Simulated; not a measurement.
# Simulated STM of Al(110) with every second atom of each close-packed row removed, part 2 of 3

What would an STM show on Al(110) with every second atom of each close-packed row removed at several biases?

Plane-wave DFT, PBE, built-in PAW (the session's first sound run).

So far, work function, upper face (eV): step 2 (relaxing the slab) 4.26.

## Step 3: Images and spectra

This step: plane-wave DFT, PBE, built-in PAW; Tersoff-Hamann images.

In the Tersoff-Hamann model the current follows the density of the states between the Fermi level and the bias, at the tip's place. That density is a faint tail, so the mesh is dense, empty bands are added and converged tightly, and narrow windows give the spectrum.

Input file input.yaml:

```yaml
crystal:
  lattice:
    - [4.05, 0.0, 0.0]
    - [0.0, 5.7275649276, 0.0]
    - [0.0, 0.0, 22.7275649276]
  atoms:
    - { symbol: Al, position: [0.0, 0.0, 0.3739951916] }
    - { symbol: Al, position: [0.0, 0.5, 0.3739951916] }
    - { symbol: Al, position: [0.5, 0.25, 0.4369975958] }
    - { symbol: Al, position: [0.5, 0.75, 0.4369975958] }
    - { symbol: Al, position: [0.0, 0.0, 0.4981595032] }
    - { symbol: Al, position: [0.0, 0.5, 0.5018435696] }
    - { symbol: Al, position: [0.5, 0.2582212402, 0.5645454765] }
    - { symbol: Al, position: [0.5, 0.7417787598, 0.5645454765] }
    - { symbol: Al, position: [0.0, 0.0, 0.6179596223] }
kpoints:
  mp_grid: { grid: [16, 10, 1] }
hamiltonian:
  xc: pbe
scf:
  occupations: { method: fermi_dirac, width: 0.05 }
  convergence: { dr2_threshold: 1.0e-09 }
  n_extra_bands: 20
efield:
  axis: 3
  dipole_correction: true
  ramp_position: 0.97
  ramp_width: 0.06
output:
  band_densities:
    - { e_range: [-0.3, 0] }
    - { e_range: [-1.0, 0] }
    - { e_range: [-2.0, 0] }
    - { e_range: [0, 0.3] }
    - { e_range: [0, 1.0] }
    - { e_range: [0, 2.0] }
    - { e_range: [-2.0, -1.8] }
    - { e_range: [-1.8, -1.6] }
    - { e_range: [-1.6, -1.4] }
    - { e_range: [-1.4, -1.2] }
    - { e_range: [-1.2, -1.0] }
    - { e_range: [-1.0, -0.8] }
    - { e_range: [-0.8, -0.6] }
    - { e_range: [-0.6, -0.4] }
    - { e_range: [-0.4, -0.2] }
    - { e_range: [-0.2, 0.0] }
    - { e_range: [0.0, 0.2] }
    - { e_range: [0.2, 0.4] }
    - { e_range: [0.4, 0.6] }
    - { e_range: [0.6, 0.8] }
    - { e_range: [0.8, 1.0] }
    - { e_range: [1.0, 1.2] }
    - { e_range: [1.2, 1.4] }
    - { e_range: [1.4, 1.6] }
    - { e_range: [1.6, 1.8] }
    - { e_range: [1.8, 2.0] }
  band_residual_tolerance: 0.0001
  dos: { projected: true, e_range: [-5, 4] }
  write_potential: true
  write_density: true
  volumetric_format: npy
```

Launch:

```sh
> dft run input.yaml --threads 2 --pin off --max-ram 3072MiB --backend cpu --events-out ev --progress --plain --runs-dir out
```

Numbers of over 12 decimals in the logs are rounded to 6 here.

What it wrote:

```text
[...]
Crystal: 9 atoms, lattice volume = 527.203 Å³
Basis set: ecut = 420 eV, 10369 PW (Γ)
Bands: 34, of which v1, the nominal top of the filled ones, is band 14 counted from 1 (13 counted from 0)
Symmetry: 4 space group operations
[...]
k-points: 54 of 160
[...]
SCF iter   1: F=—  HF=-4834.443709 eV  |F-HF|=—  |Δ(HF+E_count)|=         —  Δρ=1.33e-3  dr2=1.17e-1  ethr=1.77e-3  p=0.000 e·Å  D=1.16e-4 V/Å  ΔV_dip=-0.00 eV  dr2_dipole=5.56e-2  V_vac-E_F(+/−)=4.11/4.11 eV  ⟨swp⟩=8.7  Hψ=11493  notcnv=0  defer=301
[...]
SCF iter   9: F=-4834.439290 eV  HF=-4834.439290 eV  |F-HF|=1.28e-10  |Δ(HF+E_count)|=   2.38e-9  Δρ=8.60e-8  dr2=7.57e-11  ethr=3.70e-12  p=-0.031 e·Å  D=-1.05e-2 V/Å  ΔV_dip=0.24 eV  dr2_dipole=4.30e-13  V_vac-E_F(+/−)=4.27/4.03 eV  ⟨swp⟩=23.1  Hψ=14843  notcnv=0
SCF 1 converged in 9 iterations: F = -4834.439290 eV  dr2 = 7.57e-11
[...]
SCF converged after 9 iterations
Free energy (F): -4834.439290 eV
[...]
Internal energy: -4834.390405 eV  (E = F + TS)
E sigma→0 (E₀):  -4834.414848 eV
Entropy (-TS):   -0.048885 eV (-5.432 meV/atom)
Fermi energy:    -0.710743 eV
Dipole field:    D = -0.010534 V/Å  (p = -0.030690 e·Å, saw-weighted, corrected)
Work function:   Φ+ = 4.2731 eV   Φ− = 4.0337 eV
[...]
--- Band table (eV; the first three rows and the last of 54) ---
  k-point 0: bands = [... 10 lower, -1.5090, -1.1065, -0.9247, -0.6813, 0.5965, 1.1806, 1.3664, 1.4829, ... 16 higher]
  k-point 1: bands = [... 10 lower, -1.3695, -0.8898, -0.7351, -0.6564, 0.5376, 0.5780, 1.0686, 1.5779, ... 16 higher]
  k-point 2: bands = [... 10 lower, -1.2290, -0.7946, -0.7253, -0.2450, -0.1326, 0.5982, 1.0208, 1.4498, ... 16 higher]
  k-point 53: bands = [... 10 lower, -2.3559, -2.1181, -1.2046, 0.3564, 0.5898, 0.7673, 0.9112, 0.9685, ... 16 higher]
--- Band densities, each state counted as filled ---
  window                                       electrons  max residual (eV)  cut levels
  e_range: [-0.3, 0]                            1.762500             5.9e-6           0
  e_range: [-1, 0]                              4.600000             5.9e-6           0
  e_range: [-2, 0]                              8.575000             5.9e-6           0
  e_range: [0, 0.3]                             1.037500             3.2e-5           0
  e_range: [0, 1]                               3.987500             4.4e-5           0
  e_range: [0, 2]                               9.187500             4.4e-5           0
  e_range: [-2, -1.8]                           0.750000             4.9e-6           0
  e_range: [-1.8, -1.6]                         0.875000             4.9e-6           0
  e_range: [-1.6, -1.4]                         1.200000             4.5e-6           0
  e_range: [-1.4, -1.2]                         0.625000             5.0e-6           0
  e_range: [-1.2, -1]                           0.525000             4.5e-6           0
  e_range: [-1, -0.8]                           0.875000             4.9e-6           0
  e_range: [-0.8, -0.6]                         1.037500             4.6e-6           0
  e_range: [-0.6, -0.4]                         0.662500             5.6e-6           0
  e_range: [-0.4, -0.2]                         0.500000             4.9e-6           0
  e_range: [-0.2, 0]                            1.525000             5.9e-6           0
  e_range: [0, 0.2]                             0.712500             3.1e-5           0
  e_range: [0.2, 0.4]                           0.562500             3.2e-5           0
  e_range: [0.4, 0.6]                           0.850000             4.4e-5           0
  e_range: [0.6, 0.8]                           1.125000             3.2e-5           0
  e_range: [0.8, 1]                             0.737500             2.7e-5           0
  e_range: [1, 1.2]                             0.812500             2.6e-5           0
  e_range: [1.2, 1.4]                           1.112500             2.6e-5           0
  e_range: [1.4, 1.6]                           1.100000             3.3e-5           0
  e_range: [1.6, 1.8]                           1.150000             3.4e-5           0
  e_range: [1.8, 2]                             1.025000             3.5e-5           0
```

Wall time 1.9 min (2 threads of Arm Neoverse N1, shared host); peak memory 1.4 GiB.

Numbers from this step:

| Property | Result |
| --- | --- |
| energy at zero smearing | -4834.4148 eV |
| work function, upper face | 4.273 eV |
| work function, lower face | 4.034 eV |
| dipole along the normal | -0.03069 e·Å |
| decay constant at -0.3 V | 1.095 Å⁻¹ |
| decay constant at -1 V | 1.157 Å⁻¹ |
| decay constant at -2 V | 1.198 Å⁻¹ |
| decay constant at +0.3 V | 1.036 Å⁻¹ |
| decay constant at +1 V | 1.024 Å⁻¹ |
| decay constant at +2 V | 0.9716 Å⁻¹ |
| step between the vacuum levels | 0.2394 eV |

Tip height over the top atom over a1 and a2. Constant current at the density 2.740e-05 e/Å^3, sample bias +0.3 V.

Ten even steps from '0' (2.70 Å) to '9' (3.83 Å):
```
999999999888888888888899999999
999999988888887778888888999999
999988888877777777777888888999
888888777777666666677777788888
777777766666655555666666777777
666666555555444444455555566666
555554444433333333333444445555
443333332222211111222223333334
222222221111000000011112222222
222221111100000000000111112222
222222221111000000011112222222
443333332222211111222223333334
555554444433333333333444445555
666666555555444444455555566666
777777766666655555666666777777
888888777777666666677777788888
999988888877777777777888888999
999999988888887778888888999999
999999999888888888888899999999
999999999988888888888999999999
```
Columns: a1 from 0 to 0.967; rows upwards: a2 from 0 to 0.95.

Tip height over the top atom over a1 and a2. Constant current at the density 1.174e-04 e/Å^3, sample bias +1 V.

Ten even steps from '_' (2.88 Å) to '@' (3.82 Å):
```
@@@@@@@@@@@@@@@@@@%%%%%%%%%%%%%%%%%%%%%%%%%%@@@@@@@@@@@@@@@@
@@@@@@@@@@@@@@%%%%%%%%%%##############%%%%%%%%%%@@@@@@@@@@@@
%%%%%%%%%%%%%%%%%%##########################%%%%%%%%%%%%%%%%
%%%%%%%%############**********************############%%%%%%
########************++++++++++++++++++++++************######
++++++++++++++++++==========================++++++++++++++++
============------------::::::::::::::------------==========
------::::::::::::::......................::::::::::::::----
..................__________________________................
..............__________________________________............
..................__________________________................
------::::::::::::::......................::::::::::::::----
============------------::::::::::::::------------==========
++++++++++++++++++==========================++++++++++++++++
########************++++++++++++++++++++++************######
%%%%%%%%############**********************############%%%%%%
%%%%%%%%%%%%%%%%%%##########################%%%%%%%%%%%%%%%%
@@@@@@@@@@@@@@%%%%%%%%%%##############%%%%%%%%%%@@@@@@@@@@@@
@@@@@@@@@@@@@@@@@@%%%%%%%%%%%%%%%%%%%%%%%%%%@@@@@@@@@@@@@@@@
@@@@@@@@@@@@@@@@@@%%%%%%%%%%%%%%%%%%%%%%%%%%@@@@@@@@@@@@@@@@
```
Columns: a1 from 0 to 0.967; rows upwards: a2 from 0 to 0.95.

Tip height over the top atom over a1 and a2. Constant current at the density 3.123e-04 e/Å^3, sample bias +2 V.

Values in Å, 12 rows by 16 columns, each cell a mean:
```
3.81 3.80 3.78 3.74 3.70 3.65 3.60 3.57 3.56 3.58 3.62 3.67 3.72 3.76 3.79 3.81
3.74 3.73 3.70 3.67 3.62 3.57 3.53 3.50 3.49 3.51 3.55 3.60 3.64 3.68 3.71 3.73
3.61 3.60 3.58 3.54 3.50 3.45 3.41 3.39 3.38 3.40 3.43 3.47 3.52 3.56 3.59 3.60
3.41 3.40 3.38 3.35 3.31 3.27 3.24 3.22 3.22 3.23 3.26 3.29 3.33 3.36 3.39 3.40
3.21 3.20 3.19 3.17 3.14 3.12 3.09 3.08 3.08 3.09 3.10 3.13 3.15 3.18 3.20 3.21
3.08 3.08 3.07 3.05 3.04 3.02 3.01 3.00 3.00 3.00 3.01 3.03 3.04 3.06 3.07 3.08
3.15 3.14 3.13 3.11 3.09 3.07 3.05 3.04 3.04 3.04 3.06 3.08 3.10 3.12 3.13 3.14
3.33 3.32 3.30 3.28 3.24 3.21 3.18 3.17 3.16 3.17 3.20 3.23 3.26 3.29 3.31 3.33
3.52 3.51 3.49 3.46 3.42 3.38 3.34 3.32 3.31 3.33 3.36 3.40 3.44 3.48 3.50 3.52
3.70 3.69 3.66 3.63 3.58 3.54 3.49 3.46 3.46 3.48 3.51 3.56 3.60 3.64 3.67 3.69
3.79 3.78 3.76 3.72 3.67 3.63 3.58 3.55 3.54 3.56 3.60 3.65 3.70 3.74 3.77 3.79
3.83 3.82 3.80 3.76 3.72 3.67 3.62 3.59 3.58 3.60 3.64 3.69 3.74 3.78 3.81 3.83
```
Columns: a1 from 0 to 0.967; rows upwards: a2 from 0 to 0.95.

Tip height over the top atom over a1 and a2. Constant current at the density 4.160e-05 e/Å^3, sample bias -0.3 V.

Ten even steps from '0' (2.29 Å) to '9' (3.88 Å):
```
999999999988888888888999999999
999999998888888888888889999999
999999888887777777778888899999
888888887777777677777778888888
888777777666666666666677777788
777766666655555555555666666777
666555555444433333444455555566
444444443332222222223334444444
333333322211100000111222333333
333332221110000000001112223333
333333322211100000111222333333
444444443332222222223334444444
666555555444433333444455555566
777766666655555555555666666777
888777777666666666666677777788
888888887777777677777778888888
999999888887777777778888899999
999999998888888888888889999999
999999999988888888888999999999
999999999988888888888999999999
```
Columns: a1 from 0 to 0.967; rows upwards: a2 from 0 to 0.95.

Density over a1 and a2. Constant height 3.5 Å over the top atom, sample bias -1 V.

Ten even steps from '_' (0.14 × 1e-4 e/Å³) to '@' (1.81 × 1e-4 e/Å³):
```
@@@@@@%%%%####**++++====--------------====++++**####%%%%@@@@
%%%%%%%%####**++++====------::::::------====++++**####%%%%%%
######******++++====----::::::::::::::----====++++******####
++++++++++====------::::::::......::::::::------====++++++++
======--------::::::::..................::::::::--------====
::::::::::::::::............______............::::::::::::::
..................__________________________................
..........__________________________________________........
____________________________________________________________
____________________________________________________________
____________________________________________________________
..........__________________________________________........
..................__________________________................
::::::::::::::::............______............::::::::::::::
======--------::::::::..................::::::::--------====
++++++++++====------::::::::......::::::::------====++++++++
######******++++====----::::::::::::::----====++++******####
%%%%%%%%####**++++====------::::::------====++++**####%%%%%%
@@@@@@%%%%####**++++====--------------====++++**####%%%%@@@@
@@@@@@@@%%%%##****++====--------------====++****##%%%%@@@@@@
```
Columns: a1 from 0 to 0.967; rows upwards: a2 from 0 to 0.95.

The local density of states 4 A over the top atom by energy, zero at the Fermi level; values in e/(Å³ eV):

```csv
energy (eV),mean over the cell,over Al (atom 9)
-1.90,1.0e-5,2.1e-5
-1.70,5.2e-6,1.0e-5
-1.50,1.1e-5,2.5e-5
-1.30,8.1e-6,2.4e-5
-1.10,2.1e-6,5.3e-6
-0.90,7.0e-6,1.7e-5
-0.70,1.5e-5,4.3e-5
-0.50,8.5e-6,2.4e-5
-0.30,1.5e-5,3.6e-5
-0.10,5.9e-5,1.3e-4
0.10,4.4e-5,8.2e-5
0.30,1.3e-5,2.8e-5
0.50,6.0e-5,1.0e-4
0.70,5.2e-5,9.6e-5
0.90,4.2e-5,8.1e-5
1.10,3.4e-5,5.7e-5
1.30,7.6e-5,1.6e-4
1.50,7.0e-5,1.5e-4
1.70,1.1e-4,1.8e-4
1.90,9.4e-5,1.6e-4
```

States from -1 to 0 eV. The planar mean of the window's density by height over the top atom:

```csv
height over the top atom (Å),planar mean of the window's density (e/Å³)
1.50,0.00543
1.75,0.00330
2.00,0.00195
2.25,0.00113
2.50,6.5e-4
2.75,3.7e-4
3.00,2.1e-4
3.25,1.2e-4
3.50,6.7e-5
3.75,3.7e-5
4.00,2.1e-5
4.25,1.2e-5
4.50,6.6e-6
4.75,3.7e-6
5.00,2.1e-6
5.25,1.2e-6
5.50,6.5e-7
5.75,3.6e-7
6.00,2.1e-7
6.25,1.2e-7
6.50,6.7e-8
6.75,3.8e-8
7.00,2.2e-8
```

Projected DOS per atom over height of the atomic layer and energy from the Fermi level. Layers: Al2 Al2 Al2 Al2 Al from below.

Ten even steps from '0' (0.25 states/eV) to '9' (0.80 states/eV), each cell a mean:
```
54348
65457
52244
53455
63346
93548
73438
42115
62027
63239
31125
42249
21025
62348
63255
11121
22120
31121
11010
11110
11110
23232
```
Columns: height of the atomic layer (Å) from 8.5 to 14.0 (not evenly spaced); rows upwards: energy from the Fermi level (eV) from -4.97 to 3.92.

Band density in the cb plane at fractional x = 0.000, with atoms of Al within 0.2 Å of it.

Ten steps, logarithmic in the rise over the least value, from '0' (0.00 × 1e-2 Å⁻³) to '9' (2.82 × 1e-2 Å⁻³), each cell a mean:
```
00000001235688656777775578887667998753210000
00000001234678766777777777777678998653210000
00000001234677776666777777666678886542100000
00000001234677776666777776655667665432100000
00000001245678876666778887665555544321000000
00000012346789877777777788766544332210000000
00000012356899766777776568876543221100000000
00000012356899756777775568876543221100000000
00000012346799866777777678876543322110000000
00000011345788877777778887765554443211000000
00000001235677776666778877655566654321100000
00000001234667776666777776666677776532100000
00000001234677776666777777766778987643110000
00000001235678766777776678877668998753210000
00000001235688655777775468887556998753210000
```
Columns run along c (16.0 Å, from fractional 0.13 to 0.84 of the cell), rows up along b (5.7 Å). Atoms in or near the plane, at fractional coordinates: Al at (0.37, 0.00), Al at (0.37, 0.50), Al at (0.50, 0.00), Al at (0.50, 0.50), Al at (0.62, 0.00).

Band density in the cb plane at fractional x = 0.000, with atoms of Al within 0.2 Å of it.

Ten steps, logarithmic in the rise over the least value, from '0' (0.000 Å⁻³) to '9' (0.064 Å⁻³), each cell a mean:
```
00000001235788756788875579987667998753210000
00000001235688877777887788877889998643100000
00000001234678887667777887777889987542100000
00000001234678877666777877767778765432100000
00000001235678887777778887766666654321000000
00000001245789877777787788766555433210000000
00000001346799766888876678875544322110000000
00000001346899756888876568875543322100000000
00000001346789867888887778876554432110000000
00000001245788887777778888766665543211000000
00000001235678887666777887766777665321000000
00000001234678887666777877777888876532100000
00000001234678887777777888877889987643100000
00000001235688766788876678887778998653210000
00000001235788656788875579987666998753210000
```
Columns run along c (16.0 Å, from fractional 0.13 to 0.84 of the cell), rows up along b (5.7 Å). Atoms in or near the plane, at fractional coordinates: Al at (0.37, 0.00), Al at (0.37, 0.50), Al at (0.50, 0.00), Al at (0.50, 0.50), Al at (0.62, 0.00).

Band density in the cb plane at fractional x = 0.000, with atoms of Al within 0.2 Å of it.

Ten steps, logarithmic in the rise over the least value, from '0' (0.00 Å⁻³) to '9' (0.10 Å⁻³), each cell a mean:
```
00000001246799766888986579988777998753100000
00000001245789987788887788888889998643100000
00000001235789988777788888778899987542100000
00000001235678987767778887777788765431100000
00000001235688988777788888776666654321000000
00000001245789887888888788876655433210000000
00000001246789766888886678876544322100000000
00000001246798756888886568876544322100000000
00000001245789877888887678876554432110000000
00000001245789988777888888776666543211000000
00000001235688988777778887777777765321000000
00000001235688988777778888777888876532100000
00000001245789988778888888888899987642100000
00000001245799877888887689888778998653100000
00000001246799766889985579987667998753210000
```
Columns run along c (16.0 Å, from fractional 0.13 to 0.84 of the cell), rows up along b (5.7 Å). Atoms in or near the plane, at fractional coordinates: Al at (0.37, 0.00), Al at (0.37, 0.50), Al at (0.50, 0.00), Al at (0.50, 0.50), Al at (0.62, 0.00).

By hand: a state at energy E under a flat barrier decays with κ = 0.512 √(barrier in eV) Å⁻¹. For the window at +0.3 V the mean barrier is 4.27 − (+0.15) = 4.12 eV, so κ = 1.04 Å⁻¹ for states at the zone centre; the fit gives 1.04 Å⁻¹. The two agree.

Over the biases and setpoints the corrugation runs from 0.85 to 1.6 Å.

(Continued in part 3 of 3.)

[Logs are printed without paths, hosts, clocks, repeated set-up lines and the standing remarks that a program may print on its own settings, such as how far it seeks lower states.]

[Hosts, paths, dates, database ids (printed as entryN), source tags and the programs' standing remarks are cut or masked in the printed files.]
